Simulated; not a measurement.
# Al(100) / 3 × (3 Pd(100), 3 Al(100)) / Al(100): do interface resistances add?, part 2 of 2

Do coherent reflections add up in Al(100) / 3 × (3 Pd(100), 3 Al(100)) / Al(100)?

unnamed code; plane-wave DFT, PBE, PAW files; ballistic transport by layer matching (Landauer), zero bias; PAW set soft_1.

So far. Step 2 (With 3 films): The lead's potential steps by 33 meV from period to period, which the log calls too much for a lead. The program estimates the junction's conductance to 15 % from the k-mesh, 0.1 % from the leads' distance from neutral and 52 % from their steps; more lead layers would test the latter.

## Step 3: With 4 films, bilayers 4

The stack now holds 4 films; the k-mesh follows the cell, and the energies span -0.27 to 0.27 eV.

System of this step: Al(100) / 4 × (3 Pd(100), 3 Al(100)) / Al(100). The cell holds 30 atoms: 18 Al and 12 Pd. Cell: a = 2.862 Å, b = 2.862 Å, c = 57.982 Å, α = 90.0°, β = 90.0°, γ = 90.0°. It derives from Al and Pd. Regions: lead, 9 atoms (9 Al); films, 21 atoms (12 Pd and 9 Al). The structure is stacked along c, and the current runs across the ab planes.

Input file input.yaml:

```yaml
crystal:
  lattice:
    - [2.862347037, 0.0, 0.0]
    - [0.0, 2.862347037, 0.0]
    - [0.0, 0.0, 57.9822868199]
  atoms:
    - { symbol: Al, position: [0.0, 0.0, 0.0174534768] }
    - { symbol: Al, position: [0.5, 0.5, 0.0523604305] }
    - { symbol: Al, position: [0.0, 0.0, 0.0872673842] }
    - { symbol: Al, position: [0.5, 0.5, 0.1221743379] }
    - { symbol: Pd, position: [0.0, 0.0, 0.1551142661] }
    - { symbol: Pd, position: [0.5, 0.5, 0.1860871689] }
    - { symbol: Pd, position: [0.0, 0.0, 0.2170600718] }
    - { symbol: Al, position: [0.5, 0.5, 0.25] }
    - { symbol: Al, position: [0.0, 0.0, 0.2849069537] }
    - { symbol: Al, position: [0.5, 0.5, 0.3198139074] }
    - { symbol: Pd, position: [0.0, 0.0, 0.3527538356] }
    - { symbol: Pd, position: [0.5, 0.5, 0.3837267384] }
    - { symbol: Pd, position: [0.0, 0.0, 0.4146996412] }
    - { symbol: Al, position: [0.5, 0.5, 0.4476395695] }
    - { symbol: Al, position: [0.0, 0.0, 0.4825465232] }
    - { symbol: Al, position: [0.5, 0.5, 0.5174534768] }
    - { symbol: Pd, position: [0.0, 0.0, 0.5503934051] }
    - { symbol: Pd, position: [0.5, 0.5, 0.5813663079] }
    - { symbol: Pd, position: [0.0, 0.0, 0.6123392107] }
    - { symbol: Al, position: [0.5, 0.5, 0.645279139] }
    - { symbol: Al, position: [0.0, 0.0, 0.6801860926] }
    - { symbol: Al, position: [0.5, 0.5, 0.7150930463] }
    - { symbol: Pd, position: [0.0, 0.0, 0.7480329746] }
    - { symbol: Pd, position: [0.5, 0.5, 0.7790058774] }
    - { symbol: Pd, position: [0.0, 0.0, 0.8099787802] }
    - { symbol: Al, position: [0.5, 0.5, 0.8429187085] }
    - { symbol: Al, position: [0.0, 0.0, 0.8778256621] }
    - { symbol: Al, position: [0.5, 0.5, 0.9127326158] }
    - { symbol: Al, position: [0.0, 0.0, 0.9476395695] }
    - { symbol: Al, position: [0.5, 0.5, 0.9825465232] }
kpoints:
  mp_grid: { grid: [13, 13, 1] }
hamiltonian:
  xc: pbe
  pseudopotentials: { kind: paw, paw: { folder: soft_1 } }
scf:
  occupations: { method: fermi_dirac, width: 0.1 }
output:
  transmission:
    leads: [[0, 1]]
    kmesh: [26, 26]
    e_range: [-0.27, 0.27]
    de: 0.036
  write_potential: true
  write_density: true
  volumetric_format: npy
```

Launch:

```sh
$ dft run input.yaml --threads 4 --pin off --max-ram 8192MiB --backend cpu --events-out ev --progress --plain --runs-dir out
```

Numbers of over 12 decimals in the logs are rounded to 6 here.

Log:

```text
[...]
Crystal: 30 atoms, lattice volume = 475.051 Å³
Basis set: ecut = 420 eV, 9301 PW (Γ)
Bands: 165, of which v1, the nominal top of the filled ones, is band 135 counted from 1 (134 counted from 0)
Symmetry: 16 space group operations
[...]
k-points: 28 of 169
[...]
--- Transmission ---
  basis      : 69 plane waves across, 82 finite elements along
  points     : 105, standing for a mesh of 26 x 26
[...]
filled         : 18.6 meV under the level at which it is neutral
    channels       : 1.628698e0 a spin
[...]
slowest decay  : 0.0263 /Å at (0.5000, 0.4615)
  junction   : crystal 0 to crystal 0, -0.70 to 55.26 Å
    transmission   : 2.317229e-1 a spin
[...]
resistance     : 3.6394e-3 Ω µm² beyond half of each lead's own
[key lines of the parts left out:]
SCF converged after 12 iterations
Free energy (F): -93356.954065 eV
Fermi energy:    12.297588 eV
```

The job ended after 3.6 min (4 threads of Arm Neoverse V1, shared host; peak memory 2.5 GiB).

Numbers from this step:

```yaml
free_energy: -93356.9541 eV
energy_at_zero_smearing: -93356.6916 eV
fermi_energy: 12.30 eV
step_of_the_lead_s_potential: 33.2 meV
lead_conductance_per_cell: 1.618 G₀
conductance_of_the_junction: 2.33e14 S/m²
junction_conductance_per_cell: 0.2463 G₀
estimated_errors_of_the_junction_s_conductance: 0.4, 0.3, 15.6, 65.1, 1 % (energy step, band edges, k-mesh, leads' steps, distance from neutral)
area_resistance_that_the_stack_adds_contact_term_taken_off_spin_by_spin: 3.639 fΩ m²
```

Per spin. Table of transmission, zone mean by energy, zero at the Fermi level:

| energy (eV) | transmission, zone mean |
| --- | --- |
| -0.270 | 0.216 |
| -0.234 | 0.247 |
| -0.198 | 0.260 |
| -0.162 | 0.250 |
| -0.126 | 0.296 |
| -0.090 | 0.260 |
| -0.054 | 0.245 |
| -0.018 | 0.256 |
| 0.018 | 0.232 |
| 0.054 | 0.269 |
| 0.090 | 0.258 |
| 0.126 | 0.261 |
| 0.162 | 0.258 |
| 0.198 | 0.267 |
| 0.234 | 0.272 |
| 0.270 | 0.270 |

The conductance of the junction is 2.3e14 S/m², 8.7 % under the 2.6e14 S/m² of the last finished run, within the error estimates, leads' steps apart, of 15 and 16 %. The estimate from the leads' steps, 65 %, is larger still.

## Step 4: With 5 films, bilayers 5

The stack now holds 5 films; the k-mesh follows the cell, and the energies span -0.27 to 0.27 eV.

System of this step: Al(100) / 5 × (3 Pd(100), 3 Al(100)) / Al(100). The cell holds 36 atoms: 21 Al and 15 Pd. Cell: a = 2.862 Å, b = 2.862 Å, c = 69.442 Å, α = 90.0°, β = 90.0°, γ = 90.0°. It derives from Al and Pd. Regions: lead, 9 atoms (9 Al); films, 27 atoms (15 Pd and 12 Al). The structure is stacked along c, and the current runs across the ab planes.

Input file input.yaml:

```yaml
crystal:
  lattice:
    - [2.862347037, 0.0, 0.0]
    - [0.0, 2.862347037, 0.0]
    - [0.0, 0.0, 69.4418810249]
  atoms:
    - { symbol: Al, position: [0.0, 0.0, 0.0145732299] }
    - { symbol: Al, position: [0.5, 0.5, 0.0437196898] }
    - { symbol: Al, position: [0.0, 0.0, 0.0728661497] }
    - { symbol: Al, position: [0.5, 0.5, 0.1020126096] }
    - { symbol: Pd, position: [0.0, 0.0, 0.129516651] }
    - { symbol: Pd, position: [0.5, 0.5, 0.1553782738] }
    - { symbol: Pd, position: [0.0, 0.0, 0.1812398966] }
    - { symbol: Al, position: [0.5, 0.5, 0.208743938] }
    - { symbol: Al, position: [0.0, 0.0, 0.2378903979] }
    - { symbol: Al, position: [0.5, 0.5, 0.2670368577] }
    - { symbol: Pd, position: [0.0, 0.0, 0.2945408991] }
    - { symbol: Pd, position: [0.5, 0.5, 0.3204025219] }
    - { symbol: Pd, position: [0.0, 0.0, 0.3462641447] }
    - { symbol: Al, position: [0.5, 0.5, 0.3737681861] }
    - { symbol: Al, position: [0.0, 0.0, 0.402914646] }
    - { symbol: Al, position: [0.5, 0.5, 0.4320611059] }
    - { symbol: Pd, position: [0.0, 0.0, 0.4595651472] }
    - { symbol: Pd, position: [0.5, 0.5, 0.4854267701] }
    - { symbol: Pd, position: [0.0, 0.0, 0.5112883929] }
    - { symbol: Al, position: [0.5, 0.5, 0.5387924342] }
    - { symbol: Al, position: [0.0, 0.0, 0.5679388941] }
    - { symbol: Al, position: [0.5, 0.5, 0.597085354] }
    - { symbol: Pd, position: [0.0, 0.0, 0.6245893954] }
    - { symbol: Pd, position: [0.5, 0.5, 0.6504510182] }
    - { symbol: Pd, position: [0.0, 0.0, 0.676312641] }
    - { symbol: Al, position: [0.5, 0.5, 0.7038166824] }
    - { symbol: Al, position: [0.0, 0.0, 0.7329631423] }
    - { symbol: Al, position: [0.5, 0.5, 0.7621096021] }
    - { symbol: Pd, position: [0.0, 0.0, 0.7896136435] }
    - { symbol: Pd, position: [0.5, 0.5, 0.8154752663] }
    - { symbol: Pd, position: [0.0, 0.0, 0.8413368891] }
    - { symbol: Al, position: [0.5, 0.5, 0.8688409305] }
    - { symbol: Al, position: [0.0, 0.0, 0.8979873904] }
    - { symbol: Al, position: [0.5, 0.5, 0.9271338503] }
    - { symbol: Al, position: [0.0, 0.0, 0.9562803102] }
    - { symbol: Al, position: [0.5, 0.5, 0.9854267701] }
kpoints:
  mp_grid: { grid: [13, 13, 1] }
hamiltonian:
  xc: pbe
  pseudopotentials: { kind: paw, paw: { folder: soft_1 } }
scf:
  occupations: { method: fermi_dirac, width: 0.1 }
output:
  transmission:
    leads: [[0, 1]]
    kmesh: [26, 26]
    e_range: [-0.27, 0.27]
    de: 0.036
  write_potential: true
  write_density: true
  volumetric_format: npy
```

Log:

```text
[...]
Crystal: 36 atoms, lattice volume = 568.939 Å³
Basis set: ecut = 420 eV, 11141 PW (Γ)
Bands: 203, of which v1, the nominal top of the filled ones, is band 167 counted from 1 (166 counted from 0)
Symmetry: 16 space group operations
[...]
k-points: 28 of 169
[...]
--- Transmission ---
  basis      : 69 plane waves across, 99 finite elements along
  points     : 105, standing for a mesh of 26 x 26
[...]
filled         : 16.9 meV under the level at which it is neutral
    channels       : 1.628698e0 a spin
[...]
slowest decay  : 0.0262 /Å at (0.5000, 0.4615)
  junction   : crystal 0 to crystal 0, -0.70 to 66.72 Å
    transmission   : 2.121165e-1 a spin
[...]
resistance     : 3.7997e-3 Ω µm² beyond half of each lead's own
[key lines of the parts left out:]
SCF converged after 12 iterations
Free energy (F): -115889.928321 eV
Fermi energy:    12.494216 eV
```

It took 5.2 min on 4 threads; peak memory 3.5 GiB; 20 min of CPU time.

This step gave:

```yaml
free_energy: -115889.9283 eV
energy_at_zero_smearing: -115889.6162 eV
fermi_energy: 12.49 eV
step_of_the_lead_s_potential: 33.3 meV
lead_conductance_per_cell: 1.619 G₀
conductance_of_the_junction: 2.25e14 S/m²
junction_conductance_per_cell: 0.2375 G₀
estimated_errors_of_the_junction_s_conductance: 1.5, 0.7, 16.1, 73.3, 0.9 % (energy step, band edges, k-mesh, leads' steps, distance from neutral)
area_resistance_that_the_stack_adds_contact_term_taken_off_spin_by_spin: 3.800 fΩ m²
```

Per spin. Table of transmission, zone mean by energy, zero at the Fermi level:

```csv
energy (eV),"transmission, zone mean"
-0.270,0.233
-0.234,0.235
-0.198,0.229
-0.162,0.259
-0.126,0.272
-0.090,0.275
-0.054,0.253
-0.018,0.251
0.018,0.212
0.054,0.261
0.090,0.264
0.126,0.255
0.162,0.272
0.198,0.274
0.234,0.239
0.270,0.264
```

The conductance of the junction is 2.2e14 S/m², 3.6 % under the 2.3e14 S/m² of the last finished run, within the error estimates, leads' steps apart, of 16 and 16 %. The estimate from the leads' steps, 73 %, is larger still.

## Step 5: Cost and result by level

Times are for 4 threads of Arm Neoverse V1, shared host. The series side by side:

```
no.  bilayers  area resistance that the stack adds (contact term taken off, spin by spin) (fΩ m²)  conductance of the junction (S/m²)     time  memory (GiB)
  1         3                                                                               3.264                             2.55e14  4.7 min           1.7
  2         4                                                                               3.639                             2.33e14  3.6 min           2.5
  3         5                                                                               3.800                             2.25e14  5.2 min           3.5
```

## Step 6: With 4 films

The same run once more with an input made wrong on purpose.

This step: plane-wave DFT, PBE, PAW files; ballistic transport by layer matching (Landauer), zero bias; changed: basis.ecutwfc = "30 meV", scf.max_iter = 75.

System of this step: Al(100) / 4 × (3 Pd(100), 3 Al(100)) / Al(100). The cell holds 30 atoms: 18 Al and 12 Pd. Cell: a = 2.862 Å, b = 2.862 Å, c = 57.982 Å, α = 90.0°, β = 90.0°, γ = 90.0°. It derives from Al and Pd. Regions: lead, 9 atoms (9 Al); films, 21 atoms (12 Pd and 9 Al). The structure is stacked along c, and the current runs across the ab planes.

Input file input.yaml:

```yaml
crystal:
  lattice:
    - [2.862347037, 0.0, 0.0]
    - [0.0, 2.862347037, 0.0]
    - [0.0, 0.0, 57.9822868199]
  atoms:
    - { symbol: Al, position: [0.0, 0.0, 0.0174534768] }
    - { symbol: Al, position: [0.5, 0.5, 0.0523604305] }
    - { symbol: Al, position: [0.0, 0.0, 0.0872673842] }
    - { symbol: Al, position: [0.5, 0.5, 0.1221743379] }
    - { symbol: Pd, position: [0.0, 0.0, 0.1551142661] }
    - { symbol: Pd, position: [0.5, 0.5, 0.1860871689] }
    - { symbol: Pd, position: [0.0, 0.0, 0.2170600718] }
    - { symbol: Al, position: [0.5, 0.5, 0.25] }
    - { symbol: Al, position: [0.0, 0.0, 0.2849069537] }
    - { symbol: Al, position: [0.5, 0.5, 0.3198139074] }
    - { symbol: Pd, position: [0.0, 0.0, 0.3527538356] }
    - { symbol: Pd, position: [0.5, 0.5, 0.3837267384] }
    - { symbol: Pd, position: [0.0, 0.0, 0.4146996412] }
    - { symbol: Al, position: [0.5, 0.5, 0.4476395695] }
    - { symbol: Al, position: [0.0, 0.0, 0.4825465232] }
    - { symbol: Al, position: [0.5, 0.5, 0.5174534768] }
    - { symbol: Pd, position: [0.0, 0.0, 0.5503934051] }
    - { symbol: Pd, position: [0.5, 0.5, 0.5813663079] }
    - { symbol: Pd, position: [0.0, 0.0, 0.6123392107] }
    - { symbol: Al, position: [0.5, 0.5, 0.645279139] }
    - { symbol: Al, position: [0.0, 0.0, 0.6801860926] }
    - { symbol: Al, position: [0.5, 0.5, 0.7150930463] }
    - { symbol: Pd, position: [0.0, 0.0, 0.7480329746] }
    - { symbol: Pd, position: [0.5, 0.5, 0.7790058774] }
    - { symbol: Pd, position: [0.0, 0.0, 0.8099787802] }
    - { symbol: Al, position: [0.5, 0.5, 0.8429187085] }
    - { symbol: Al, position: [0.0, 0.0, 0.8778256621] }
    - { symbol: Al, position: [0.5, 0.5, 0.9127326158] }
    - { symbol: Al, position: [0.0, 0.0, 0.9476395695] }
    - { symbol: Al, position: [0.5, 0.5, 0.9825465232] }
kpoints:
  mp_grid: { grid: [13, 13, 1] }
hamiltonian:
  xc: pbe
  pseudopotentials: { kind: paw, paw: { folder: soft_1 } }
scf:
  occupations: { method: fermi_dirac, width: 0.1 }
  max_iter: 75
output:
  transmission:
    leads: [[0, 1]]
    kmesh: [26, 26]
    e_range: [-0.27, 0.27]
    de: 0.036
  write_potential: true
  write_density: true
  volumetric_format: npy
basis:
  ecutwfc: "30 meV"
```

Log:

```text
Error: inconsistent input (basis.ecutwfc, kpoints): the smallest per-k basis holds n_pw = 0 plane waves (k-point 1, counted from 0 among those solved) but the deck needs at least 136 band(s) per channel, and no run solves more bands than the smallest per-k basis has plane waves; raise basis.ecutwfc until the smallest per-k basis, which caps the automatic band count, holds at least 136 plane waves
```

Run time: 0.05 s. Hardware: 4 threads; peak memory 0.06 GiB.

The program refused the input before any cycle.

The program's message: “Error: inconsistent input (basis.ecutwfc, kpoints): the smallest per-k basis holds n_pw = 0 plane waves (k-point 1, counted from 0 among those solved) but the deck needs at least 136 band(s) per chann …”

The change that led to it: basis.ecutwfc = "30 meV".

## Step 7: Summary of results

```yaml
area_resistance_3_films: 3.26 fΩ m²
area_resistance_4_films: 3.64 fΩ m²
area_resistance_5_films: 3.80 fΩ m²
```

**Reading.** The stack adds 3.3 fΩ m² with 3 films and 3.8 fΩ m² with 5. From 4 films on no step exceeds the two runs' error estimates together, so further interfaces add little that these runs resolve. Atoms sit on ideal sites and aren't relaxed. A lead's potential steps by up to 33 meV from period to period, which the log calls too much, so longer leads could move the result. The program's error estimate for the conductance, leads' steps apart, is near 16 %. The program's estimate of the error from the leads' steps alone runs to 73 %. Pd(100) is stretched by 4.1 % in plane to fit Al(100), at its own atomic volume.

[Logs are printed without paths, hosts, clocks, repeated set-up lines and the standing remarks that a program may print on its own settings, such as how far it seeks lower states.]

[Hosts, paths, dates, database ids (printed as entryN), source tags and the programs' standing remarks are cut or masked in the printed files.]
